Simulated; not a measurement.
A hypothetical structure for TiBeGa. It takes space group P-6m2 (No. 187, hexagonal). The conventional cell has a = 3.959 Å, b = 3.959 Å, c = 2.963 Å, α = 90.00°, β = 90.00°, γ = 120.00°. Nearest to Ga lie 3 Be at 2.29 Å and 6 Ti at 2.72 Å. Nearest to Ti lie 6 Ga at 2.72 Å and 6 Be at 2.72 Å and 2 Ti at 2.96 Å. Nearest to Be lie 3 Ga at 2.29 Å and 6 Ti at 2.72 Å. Farther neighbours are not listed. The calculation used DFT, PBE, plane-wave PAW, files of the set soft_1, scalar-relativistic, no spin, cell and ions relaxed at zero pressure; PAW set soft_1, with cutoff 420 eV, 9×9×7 k-mesh, Fermi-Dirac occupations, smearing width 0.05 eV, PAW set soft 1. The space group, relaxed is P-6m2 and the conventional cell is a = 3.959, b = 3.959, c = 2.963 Å; α = 90.0°, β = 90.0°, γ = 120.0°. The volume per atom is 13.41 Å³ (guess 13.55). It took 1 run, 11 s in all on 4 threads of Arm Neoverse V1, shared host (the runs of this entry). TiBeGa relaxes to P-6m2 with a = 3.959, b = 3.959 and c = 2.963 Å. The guessed volume was near the relaxed one. The runs have no spin, and magnetism wasn't tested.

[Hosts, paths, dates, database ids (printed as entryN), source tags and the programs' standing remarks are cut or masked in the printed files.]
